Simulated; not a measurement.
# Cs on Re(0001): change of the work function, part 3 of 4

How does one ordered layer of Cs (fcc site) change the work function of Re(0001), and what dipole does each adsorbate carry?

Plane-wave DFT, r2SCAN, built-in PAW (the session's first sound run).

So far, work function, upper face (eV): step 2 (the clean slab) 4.99.

**3. The covered slab (continued)**

Valence density in the ca plane at fractional y = 0.000, with atoms of Re within 0.2 Å of it. It is the smooth field of the valence electrons, not physical close to the nuclei.

Values in e/Å³, 8 rows by 16 columns, each cell a mean:
```
0.4 2.2 3.9 0.4 0.4 0.8 4.6 1.2 0.0 0.0 0.0 0.0 0.0 0.0 0.0 0.0
0.8 0.4 0.6 0.4 1.2 0.5 0.7 0.3 0.0 0.0 0.0 0.0 0.0 0.0 0.0 0.0
0.6 0.7 1.1 0.4 0.9 0.5 1.3 0.4 0.0 0.0 0.0 0.0 0.0 0.0 0.0 0.0
0.4 2.8 4.9 0.5 0.4 0.9 5.7 1.6 0.1 0.0 0.0 0.0 0.0 0.0 0.0 0.0
0.4 2.2 3.9 0.4 0.4 0.7 4.4 1.2 0.1 0.3 0.2 0.0 0.0 0.0 0.0 0.0
0.8 0.4 0.6 0.4 1.1 0.5 0.6 0.3 0.1 0.8 0.6 0.1 0.0 0.0 0.0 0.0
0.6 0.7 1.1 0.4 0.9 0.5 1.2 0.4 0.1 0.7 0.5 0.0 0.0 0.0 0.0 0.0
0.4 2.8 4.9 0.5 0.4 0.9 5.6 1.6 0.1 0.2 0.1 0.0 0.0 0.0 0.0 0.0
```
Columns run along c (16.0 Å, from fractional 0.33 to 0.89 of the cell), rows up along a (5.5 Å). Atoms in or near the plane, at fractional coordinates: Re at (0.39, 0.00), Re at (0.55, 0.00), Re at (0.39, 0.50), Re at (0.55, 0.50).

The relaxation took 6 steps and lowered the energy by 0.21 eV; the largest force on the free atoms ends at 0.019 eV/Å.

By hand: a sheet of dipoles makes a step −p/(ε₀A) in the electron's potential. With e/ε₀ = 180.95 V·Å, p = 0.5217 e·Å and A = 26.39 Å², that is −180.95 × (0.5217) / 26.39 = -3.577 eV, and the two vacuum levels of the run differ by -3.578 eV.

The covered face has 1.61 eV, -3.38 eV against the clean one; the bare back face has moved by -0.01 eV, a measure of how thin the slab is.

**4. Work function against coverage**

This step: plane-wave DFT, r2SCAN, built-in PAW; work function against coverage.

The runs are now put side by side.

Numbers from this step:

```
work function of the clean face     : 4.994 eV
largest change of the work function : -3.383 eV
```

Work function of the covered face against coverage:

| coverage (adsorbates/nm²) | work function of the covered face (eV) |
| --- | --- |
| 0.00 | 4.99 |
| 3.79 | 1.61 |

The dipole per adsorbate comes from the change of the cell's dipole. Coverage, by row:

| coverage (1/nm²) | coverage (ML) | work function (eV) | change (eV) | dipole per adsorbate, positive end outwards (debye) | mean height of the added atoms over the highest substrate atom (Å) |
| --- | --- | --- | --- | --- | --- |
| 3.79 | 0.25 | 1.61 | -3.383 | 2.363 | 3.226 |

**5. The slab at 0.25 ML, atoms frozen**

This step: plane-wave DFT, r2SCAN, built-in PAW.

To see where the charge goes, the covered slab, the bare substrate and the adsorbate layer are each run at the same frozen positions and on the same grid.

The input, input.yaml:

```yaml
crystal:
  lattice:
    - [5.5199999999, 0.0, 0.0]
    - [2.76, 4.7804602288, 0.0]
    - [0.0, 0.0, 28.4473905922]
  atoms:
    - { symbol: Re, position: [0.3333333333, 0.3333333333, 0.3163734815] }
    - { symbol: Re, position: [0.0, 0.0, 0.3947181013] }
    - { symbol: Re, position: [0.3336276419, 0.3336276419, 0.4759334707] }
    - { symbol: Re, position: [-0.0010899222, -0.0010899222, 0.5493266281] }
    - { symbol: Re, position: [0.3333333333, 0.8333333333, 0.3163734815] }
    - { symbol: Re, position: [0.0, 0.5, 0.3947181013] }
    - { symbol: Re, position: [0.3336276419, 0.8327447161, 0.4759334707] }
    - { symbol: Re, position: [-0.0010899222, 0.5021798444, 0.5493266281] }
    - { symbol: Re, position: [0.8333333333, 0.3333333333, 0.3163734815] }
    - { symbol: Re, position: [0.5, 0.0, 0.3947181013] }
    - { symbol: Re, position: [0.8327447161, 0.3336276419, 0.4759334707] }
    - { symbol: Re, position: [0.5021798444, -0.0010899222, 0.5493266281] }
    - { symbol: Re, position: [0.8333333333, 0.8333333333, 0.3163734815] }
    - { symbol: Re, position: [0.5, 0.5, 0.3947181013] }
    - { symbol: Re, position: [0.8333333333, 0.8333333333, 0.4758240771] }
    - { symbol: Re, position: [0.5, 0.5, 0.5499394192] }
    - { symbol: Cs, position: [0.1666666667, 0.1666666667, 0.6633301428] }
kpoints:
  mp_grid: { grid: [6, 6, 1] }
hamiltonian:
  xc: r2scan
scf:
  occupations: { method: fermi_dirac, width: 0.1 }
  convergence: { dr2_threshold: 1.0e-08 }
efield:
  axis: 3
  dipole_correction: true
  ramp_position: 0.97
  ramp_width: 0.06
output:
  write_potential: true
  write_density: true
  volumetric_format: npy
```

Command:

```sh
$ dft run input.yaml --threads 4 --pin off --max-ram 12288MiB --backend cpu --events-out ev --progress --plain --runs-dir out
```

Numbers of over 12 decimals in the logs are rounded to 6 here.

Output:

```text
[...]
Crystal: 17 atoms, lattice volume = 750.674 Å³
Basis set: ecut = 500 eV, 18973 PW (Γ), exchange–correlation on 180×180×864 points (64 copies of the dense FFT grid, shifted against one another)
Bands: 150, of which v1, the nominal top of the filled ones, is band 125 counted from 1 (124 counted from 0)
Symmetry: 6 space group operations
[...]
k-points: 7 of 36 (time reversal used)
[...]
SCF iter   1: F=—  HF=-179770.771098 eV  |F-HF|=—  |Δ(HF+E_count)|=         —  Δρ=7.97e-3  dr2=1.08e0  dr2_τ=1.21e0  ethr=1.77e-3  p=0.489 e·Å  D=1.18e-1 V/Å  ΔV_dip=-3.35 eV  dr2_dipole=2.10e-3  V_vac-E_F(+/−)=1.94/5.29 eV  ⟨swp⟩=9.7  Hψ=5235  notcnv=0
[...]
SCF iter  12: F=-179771.013222 eV  HF=-179771.013222 eV  |F-HF|=8.44e-10  |Δ(HF+E_count)|=   7.28e-9  Δρ=3.57e-7  dr2=4.43e-9  dr2_τ=2.06e-10  ethr=4.02e-12  p=0.522 e·Å  D=1.26e-1 V/Å  ΔV_dip=-3.58 eV  dr2_dipole=4.36e-10  V_vac-E_F(+/−)=1.61/5.19 eV  ⟨swp⟩=5.0  Hψ=2668  notcnv=0
SCF 1 converged in 12 iterations: F = -179771.013222 eV  dr2 = 4.43e-9
[...]
SCF converged after 12 iterations
Free energy (F): -179771.013222 eV
[...]
Internal energy: -179770.646047 eV  (E = F + TS)
E sigma→0 (E₀):  -179770.829635 eV
Entropy (-TS):   -0.367174 eV (-21.598 meV/atom)
Fermi energy:    5.961819 eV
Dipole field:    D = 0.125750 V/Å  (p = 0.521673 e·Å, saw-weighted, corrected)
Work function:   Φ+ = 1.6104 eV   Φ− = 5.1879 eV
[...]
--- Band table (eV; the first three rows and the last of 7) ---
  k-point 0: bands = [... 121 lower, 6.4250, 6.5738, 6.5738, 6.6221, 6.9091, 6.9091, 7.4464, 7.8044, ... 21 higher]
  k-point 1: bands = [... 121 lower, 6.0470, 6.1447, 6.1630, 6.2605, 6.7734, 6.7814, 6.9063, 6.9175, ... 21 higher]
  k-point 2: bands = [... 121 lower, 5.5187, 5.5376, 5.5596, 5.5727, 5.7582, 5.8743, 6.4573, 6.7435, ... 21 higher]
  k-point 6: bands = [... 121 lower, 5.6543, 5.6578, 5.8228, 6.1001, 6.1510, 6.2368, 6.4853, 6.5532, ... 21 higher]
```

Elapsed: 94 s, on 4 threads of Arm Neoverse V1, shared host; peak memory 4.4 GiB; 6.1 min of CPU time.

This step gave:

* step between the vacuum levels: -3.577 eV

The work function of the upper face is 1.61 eV.

**6. The substrate of the 0.25 ML cell alone**

System of this step: Cs/Re(0001), substrate alone, atoms held. The cell holds 16 atoms: 16 Re. Its edges and angles: a = 5.520 Å, b = 5.520 Å, c = 28.447 Å, α = 90.0°, β = 90.0°, γ = 60.0°. Vacuum lies along c.

The second part, atoms unmoved.

input.yaml, as its differences from that of step 5:

```diff
@@ -22,3 +22,2 @@
     - { symbol: Re, position: [0.5, 0.5, 0.5499394192] }
-    - { symbol: Cs, position: [0.1666666667, 0.1666666667, 0.6633301428] }
 kpoints:
```

Output:

```text
[...]
Crystal: 16 atoms, lattice volume = 750.674 Å³
Basis set: ecut = 500 eV, 18973 PW (Γ), exchange–correlation on 180×180×864 points (64 copies of the dense FFT grid, shifted against one another)
Bands: 144, of which v1, the nominal top of the filled ones, is band 120 counted from 1 (119 counted from 0)
Symmetry: 6 space group operations
[...]
k-points: 7 of 36 (time reversal used)
[...]
SCF iter   1: F=—  HF=-174083.525373 eV  |F-HF|=—  |Δ(HF+E_count)|=         —  Δρ=7.71e-3  dr2=1.87e0  dr2_τ=1.23e0  ethr=1.77e-3  p=0.030 e·Å  D=7.29e-3 V/Å  ΔV_dip=-0.21 eV  dr2_dipole=1.88e-1  V_vac-E_F(+/−)=5.16/5.37 eV  ⟨swp⟩=9.9  Hψ=5192  notcnv=0
[...]
SCF iter  10: F=-174083.721182 eV  HF=-174083.721182 eV  |F-HF|=3.03e-9  |Δ(HF+E_count)|=   1.13e-8  Δρ=5.26e-7  dr2=4.52e-9  dr2_τ=4.65e-10  ethr=4.17e-12  p=0.029 e·Å  D=6.93e-3 V/Å  ΔV_dip=-0.20 eV  dr2_dipole=6.84e-11  V_vac-E_F(+/−)=5.00/5.20 eV  ⟨swp⟩=10.6  Hψ=3102  notcnv=0
SCF 1 converged in 10 iterations: F = -174083.721182 eV  dr2 = 4.52e-9
[...]
SCF converged after 10 iterations
Free energy (F): -174083.721182 eV
[...]
Internal energy: -174083.322571 eV  (E = F + TS)
E sigma→0 (E₀):  -174083.521877 eV
Entropy (-TS):   -0.398611 eV (-24.913 meV/atom)
Fermi energy:    4.025171 eV
Dipole field:    D = 0.006924 V/Å  (p = 0.028725 e·Å, saw-weighted, corrected)
Work function:   Φ+ = 5.0036 eV   Φ− = 5.2006 eV
[...]
--- Band table (eV; the first three rows and the last of 7) ---
  k-point 0: bands = [... 116 lower, 4.7040, 4.8421, 4.8433, 4.8433, 5.0044, 5.0044, 6.0342, 6.0342, ... 20 higher]
  k-point 1: bands = [... 116 lower, 4.0781, 4.3156, 4.3812, 4.3867, 4.8783, 4.9172, 5.0689, 5.0721, ... 20 higher]
  k-point 2: bands = [... 116 lower, 3.6033, 3.6528, 3.6584, 3.6640, 3.7540, 3.8511, 3.9668, 4.8436, ... 20 higher]
  k-point 6: bands = [... 116 lower, 3.7433, 3.7459, 3.7492, 3.9109, 4.3702, 4.3737, 4.3762, 4.9223, ... 20 higher]
```

Elapsed: 72 s, on 4 threads; peak memory 4.2 GiB; 4.7 min of CPU time.

This step gave:

| Quantity | Value |
| --- | --- |
| energy at zero smearing | -174083.5219 eV |
| work function, upper face | 5.004 eV |
| work function, lower face | 5.201 eV |
| dipole along the normal | 0.02873 e·Å |
| step between the vacuum levels | -0.1970 eV |

The work function of the upper face is 5.00 eV.

**7. The adsorbate layer of the 0.25 ML cell alone**

System of this step: Cs/Re(0001), adsorbate layer alone, atoms held. The cell holds 1 atom: 1 Cs. Its edges and angles: a = 5.520 Å, b = 5.520 Å, c = 28.447 Å, α = 90.0°, β = 90.0°, γ = 60.0°. Vacuum lies along c.

The third part; a free layer of atoms may carry a moment, so spin is on.

input.yaml, the sections that differ from step 6:

```yaml
crystal:
  lattice:
    - [5.5199999999, 0.0, 0.0]
    - [2.76, 4.7804602288, 0.0]
    - [0.0, 0.0, 28.4473905922]
  atoms:
    - { symbol: Cs, position: [0.1666666667, 0.1666666667, 0.6633301428], spin: 1.0 }
magnetization:
  spin_polarized: true
# kpoints, hamiltonian, scf, efield, output: as in step 6
```

Output:

```text
[...]
Crystal: 1 atoms, lattice volume = 750.674 Å³
Basis set: ecut = 500 eV, 18973 PW (Γ), exchange–correlation on 180×180×864 points (64 copies of the dense FFT grid, shifted against one another)
Bands: 9, of which v1, the nominal top of the filled ones, is band 5 counted from 1 (4 counted from 0)
Symmetry: 12 space group operations
k-points: 7 of 36
[...]
Starting moments: Σ|m| = 1 μB on 1 of 1 site
[...]
SCF iter   1: F=—  HF=-5685.516955 eV  |F-HF|=—  |Δ(HF+E_count)|=         —  Δρ=4.94e-3 (↑4.94e-3 ↓4.03e-3)  dr2=5.08e-2  dr2_τ=3.43e-3  dr2_m=1.36e-1  M=0.057 μB ∫|m|=0.070 μB  β_m=0.30  ethr=5.14e-4  p=0.000 e·Å  D=1.60e-9 V/Å  ΔV_dip=-0.00 eV  dr2_dipole=1.99e-10  V_vac-E_F(+/−)=2.23/2.23 eV  ⟨swp⟩=1.3  Hψ=1479  notcnv=0
[...]
eigensolver tolerance schedule calibrated: the retry pair's looser diagonalisation under-reported the residual by θ = 0.09 (0.11/decade); ethr = c·dr2/N_el runs at the constant in force after the calibration composes with the one it found (an armed cap, an earlier calibration), c = 7.6e-2
[...]
SCF iter   2: F=—  HF=-5685.614907 eV  |F-HF|=—  |Δ(HF+E_count)|=   9.80e-2  Δρ=3.38e-3 (↑3.38e-3 ↓2.99e-3)  dr2=2.13e-2  dr2_τ=3.23e-4  dr2_m=6.86e-2  M=0.048 μB ∫|m|=0.059 μB  β_m=0.30  ethr=4.29e-4  p=-0.000 e·Å  D=-2.94e-6 V/Å  ΔV_dip=0.00 eV  dr2_dipole=3.20e-9  V_vac-E_F(+/−)=2.25/2.25 eV  ⟨swp⟩=3.4  Hψ=252  notcnv=0  κ⁻¹=1.0e0(r=1)
[...]
SCF iter   7: F=—  HF=-5685.719323 eV  |F-HF|=—  |Δ(HF+E_count)|=   3.16e-3  Δρ=5.82e-4 (↑5.81e-4 ↓5.82e-4)  dr2=3.54e-7  dr2_τ=1.44e-5  dr2_m=2.33e-3  M=0.017 μB ∫|m|=0.021 μB  β_m=0.34  ethr=1.54e-8  p=0.000 e·Å  D=3.43e-6 V/Å  ΔV_dip=-0.00 eV  dr2_dipole=1.49e-10  V_vac-E_F(+/−)=2.15/2.15 eV  ⟨swp⟩=3.3  Hψ=279  notcnv=0
[...]
spin-set hold released at iteration 7 (site moments contracting): the magnetisation degrees of freedom join the quasi-Newton model from the next iteration; the mixer history was flushed
SCF iter   8: F=—  HF=-5685.721179 eV  |F-HF|=—  |Δ(HF+E_count)|=   1.86e-3  Δρ=3.95e-4 (↑3.94e-4 ↓3.95e-4)  dr2=1.92e-7  dr2_τ=7.43e-6  dr2_m=1.07e-3  M=0.014 μB ∫|m|=0.017 μB  β_m=1.20  ethr=2.99e-9  p=0.000 e·Å  D=5.97e-6 V/Å  ΔV_dip=-0.00 eV  dr2_dipole=8.57e-11  V_vac-E_F(+/−)=2.15/2.15 eV  ⟨swp⟩=3.6  Hψ=287  notcnv=0  κ⁻¹=1.0e0(r=1)
[...]
SCF iter  15: F=-5685.722793 eV  HF=-5685.722793 eV  |F-HF|=1.66e-10  |Δ(HF+E_count)|=   4.76e-9  Δρ=2.96e-8 (↑2.94e-8 ↓2.96e-8)  dr2=1.53e-12  dr2_τ=1.86e-13  dr2_m=5.95e-12  M=-0.000 μB ∫|m|=0.000 μB  ethr=1.00e-12  p=0.000 e·Å  D=3.97e-6 V/Å  ΔV_dip=-0.00 eV  dr2_dipole=2.21e-13  V_vac-E_F(+/−)=2.15/2.15 eV  ⟨swp⟩=5.0  Hψ=520  notcnv=0
SCF 1 converged in 15 iterations: F = -5685.722793 eV  dr2 = 1.53e-12
[...]
WARN: the starting moments were not kept: the SCF closed with an absolute magnetisation of 2.6e-5 μB, where they sum to 1 μB in size (1 site). That is at most 0.1 of that sum. Measured as dr2_m measures the in/out step, that magnetisation stands 1.4e-11 eV from none, at or under the dr2_threshold of 1.0e-8 eV: it is no larger than a step whose dr2_m would equal this threshold. The system may hold no moment; this SCF  [...]
[...]
this state was not tested for a lower state beside it, because the mixer in use, unlike msr1, does not test its closes by its own steps (another_mixer; see scf.mixing.algorithm and scf.lower_state_search)
SCF converged after 15 iterations
Magnetization: -0.0000 μB (4.5000 up, 4.5000 down)
Absolute magnetization: 0.0000 μB (∫|ρ↑−ρ↓|, with the PAW one-centre terms)
[...]
Per-site moments (μB) at R_I (Å): [(-7.428105761155793e-6, 2.277000)]
Free energy (F): -5685.722793 eV
[...]
Internal energy: -5685.698597 eV  (E = F + TS)
E sigma→0 (E₀):  -5685.710695 eV
Entropy (-TS):   -0.024196 eV (-24.196 meV/atom)
Fermi energy:    -1.415599 eV
Dipole field:    D = 0.000004 V/Å  (p = 0.000015 e·Å, saw-weighted, corrected)
Work function:   Φ+ = 2.1536 eV   Φ− = 2.1537 eV
[...]
--- Band table (eV; the first three rows and the last of 14) ---
[...]
```

It took 42 s on 4 threads; peak memory 2.3 GiB.

Numbers from this step:

- energy at zero smearing: -5685.7107 eV
- work function, upper face: 2.154 eV
- dipole along the normal: 1.51e-5 e·Å

At this spacing and smearing the free layer keeps no moment.

**8. Where the charge went at 0.25 ML**

This step: plane-wave DFT, r2SCAN, built-in PAW; density difference on adsorption.

The densities of the parts are taken from that of the whole and averaged over planes; the first moment of what is left gives the step in the potential.

This step gave:

| Item | Value |
| --- | --- |
| largest charge moved | 0.01001 e/Å² |
| potential step from the moved charge | -3.381 eV |

The electron density difference oscillates, so the rows of the table below give means over windows of 1 Å about each position, cut where the curve ends. Its maxima inside the range that stand out by 2 % of the span (Å: e/Å³): 12.5: 2.8e-4, 13.6: 0.00139, 14.9: 1.8e-4, 15.7: 9.9e-4, 16.9: 0.0134, 20.0: -8.7e-4. Its minima: 11.9: -2.5e-4, 13.2: -6.4e-4, 14.1: -0.00103, 15.3: -0.00227, 16.1: -0.00617, 18.3: -0.00519, 20.7: -0.00166.

Planar mean, whole system less its parts. Table of electron density difference by z; means over each step:

| z (Å) | electron density difference (e/Å³) |
| --- | --- |
| 5 | -1.0e-6 |
| 6 | -8.0e-6 |
| 7 | -3.0e-5 |
| 8 | 9.3e-6 |
| 9 | 7.1e-5 |
| 10 | -7.5e-6 |
| 11 | 2.5e-5 |
| 12 | -3.7e-5 |
| 13 | 8.9e-6 |
| 14 | -1.7e-4 |
| 15 | -6.8e-4 |
| 16 | -9.7e-4 |
| 17 | 0.0110 |
| 18 | -0.00199 |
| 19 | -0.00424 |
| 20 | -0.00138 |
| 21 | -0.00141 |
| 22 | -3.8e-4 |
| 23 | 8.1e-5 |
| 24 | 9.2e-5 |
| 25 | 4.2e-5 |
| 26 | 1.4e-5 |
| 27 | 4.0e-6 |
| 28 | 9.5e-7 |

Planar mean, whole system less its parts. Table of electrons moved below z by z:

| z (Å) | electrons moved below z (e/Å²) |
| --- | --- |
| 5 | -2.1e-7 |
| 6 | -3.6e-6 |
| 7 | -2.3e-5 |
| 8 | -5.7e-5 |
| 9 | 2.1e-6 |
| 10 | 6.0e-6 |
| 11 | 6.8e-5 |
| 12 | -1.6e-5 |
| 13 | 1.1e-5 |
| 14 | 2.2e-4 |
| 15 | -1.9e-4 |
| 16 | -0.00196 |
| 17 | 0.00496 |
| 18 | 0.00931 |
| 19 | 0.00465 |
| 20 | 0.00209 |
| 21 | 6.5e-4 |
| 22 | -1.8e-4 |
| 23 | -2.0e-4 |
| 24 | -9.4e-5 |
| 25 | -3.3e-5 |
| 26 | -9.5e-6 |
| 27 | -2.4e-6 |
| 28 | -6.5e-7 |

**9. Varying the input**

This step: plane-wave DFT, r2SCAN, built-in PAW.

System of this step: Cs/Re(0001). The cell holds 17 atoms: 16 Re and 1 Cs. Cell: a = 5.520 Å, b = 5.520 Å, c = 28.447 Å, α = 90.0°, β = 90.0°, γ = 60.0°. Vacuum lies along c.

An input spoilt on purpose, to show how the run answers: it repeats the earlier run at 0.25 ML with efield.ramp_position from 0.97 to 0.452, and scf.max_iter set to 80; its output block differs too.

The input, input.yaml:

```yaml
crystal:
  lattice:
    - [5.5199999999, 0.0, 0.0]
    - [2.76, 4.7804602288, 0.0]
    - [0.0, 0.0, 28.4473905922]
  atoms:
    - { symbol: Re, position: [0.3333333333, 0.3333333333, 0.3163734815] }
    - { symbol: Re, position: [0.0, 0.0, 0.3947181013] }
    - { symbol: Re, position: [0.3333333333, 0.3333333333, 0.4755667039] }
    - { symbol: Re, position: [0.0, 0.0, 0.5490211412] }
    - { symbol: Re, position: [0.3333333333, 0.8333333333, 0.3163734815] }
    - { symbol: Re, position: [0.0, 0.5, 0.3947181013] }
    - { symbol: Re, position: [0.3333333333, 0.8333333333, 0.4755667039] }
    - { symbol: Re, position: [0.0, 0.5, 0.5490211412] }
    - { symbol: Re, position: [0.8333333333, 0.3333333333, 0.3163734815] }
    - { symbol: Re, position: [0.5, 0.0, 0.3947181013] }
    - { symbol: Re, position: [0.8333333333, 0.3333333333, 0.4755667039] }
    - { symbol: Re, position: [0.5, 0.0, 0.5490211412] }
    - { symbol: Re, position: [0.8333333333, 0.8333333333, 0.3163734815] }
    - { symbol: Re, position: [0.5, 0.5, 0.3947181013] }
    - { symbol: Re, position: [0.8333333333, 0.8333333333, 0.4755667039] }
    - { symbol: Re, position: [0.5, 0.5, 0.5490211412] }
    - { symbol: Cs, position: [0.1666666667, 0.1666666667, 0.6836265185] }
kpoints:
  mp_grid: { grid: [6, 6, 1] }
hamiltonian:
  xc: r2scan
scf:
  occupations: { method: fermi_dirac, width: 0.1 }
  convergence: { dr2_threshold: 1.0e-08 }
  max_iter: 80
efield:
  axis: 3
  dipole_correction: true
  ramp_position: 0.452
  ramp_width: 0.06
relax:
  f_tol: 0.02
  max_steps: 60
  constraints: [{ sites: [0, 1, 4, 5, 8, 9, 12, 13] }]
output:
  bader: true
  dos: { projected: true, e_range: [-8, 4] }
  write_potential: true
  write_density: true
  volumetric_format: npy
```

Output:

```text
The last accepted step is kept in <dir> (removed where the run ends without a failure and the disk answers)
Engine: dft, aarch64-unknown-linux-gnu
Pseudopotentials: kind: paw
Pseudopotential: Re, paw, valence charge 15, recommended cutoff 500 eV (meta_gga), Re.paw
Pseudopotential: Cs, paw, valence charge 9, recommended cutoff 500 eV (meta_gga), Cs.paw
Functional definition: r2SCAN
  parameter k0 = 0.174
  parameter k1 = 0.065
  parameter a1 = 4.9479
  exchange = r2scan_x(k0 = k0, k1 = k1, a1 = a1)
  correlation = r2scan_c
Crystal: 17 atoms, lattice volume = 750.674 Å³
Basis set: ecut = 500 eV, 18973 PW (Γ), exchange–correlation on 180×180×864 points (64 copies of the dense FFT grid, shifted against one another)
Bands: 150, of which v1, the nominal top of the filled ones, is band 125 counted from 1 (124 counted from 0)
Symmetry: 6 space group operations
Space group: P3m1 (ITA 156), of the structure as read, at distance tolerance 9.1e-5 Å
k-points: 7 of 36 (time reversal used)
Non-local potential: Re, projectors of the file, l = 0: 3, l = 1: 2, l = 2: 2, l = 3: 1
Non-local potential: Cs, projectors of the file, l = 0: 3, l = 1: 2, l = 2: 2, l = 3: 2
PAW form: soft (Blöchl's): semilocal exchange-correlation on the pseudo side does not see the compensation charge
PAW frozen core: Re, regenerated for the run's functional (the file was generated under x = pbe(κ = 0.804, μ = 0.219515), c = pbe(β = 0.066725))
PAW frozen core: Cs, regenerated for the run's functional (the file was generated under x = pbe(κ = 0.804, μ = 0.219515), c = pbe(β = 0.066725))
PAW one-centre angular grid: Re, 590 points (default); XC on 160 Gauss nodes
PAW one-centre angular grid: Cs, 302 points (default); XC on 160 Gauss nodes
Initial density: superposition of atomic densities (neutral atoms: chi_scale 0, normalization atom), corrected by the library's trained network
Initial wavefunctions: pseudopotential atomic-orbital guess
Functional: x = r2scan, c = r2scan; τ floored in thin density (d = 2e-4 eV/Å³)
Error: efield: ion 2 (Re) at fractional coordinate 0.4756 along the field axis lies inside the sawtooth ramp with 2 of the planes that the density is read on at each end, [0.4427, 0.5213] — the ramp must sit in vacuum (an ion there feels the fictitious reversed slope); set or move the ramp (efield.ramp_position / ramp_width) or move the geometry
```

It took 0.58 s on 4 threads; peak memory 1 GiB.

The program refused the input before any cycle.

The program's message: “Error: efield: ion 2 (Re) at fractional coordinate 0.4756 along the field axis lies inside the sawtooth ramp with 2 of the planes that the density is read on at each end, [0.4427, 0.5213] — the ramp m …”

The fault put into the input: the ramp among the atoms.

(Continued in part 4 of 4.)

[Logs are printed without paths, hosts, clocks, repeated set-up lines and the standing remarks that a program may print on its own settings, such as how far it seeks lower states.]

[Hosts, paths, dates, database ids (printed as entryN), source tags and the programs' standing remarks are cut or masked in the printed files.]

[Maps of the electrostatic potential energy from the program leave out the sawtooth potential of an applied field or a dipole correction, so their vacuum need not be flat; planar profiles and work functions include it.]
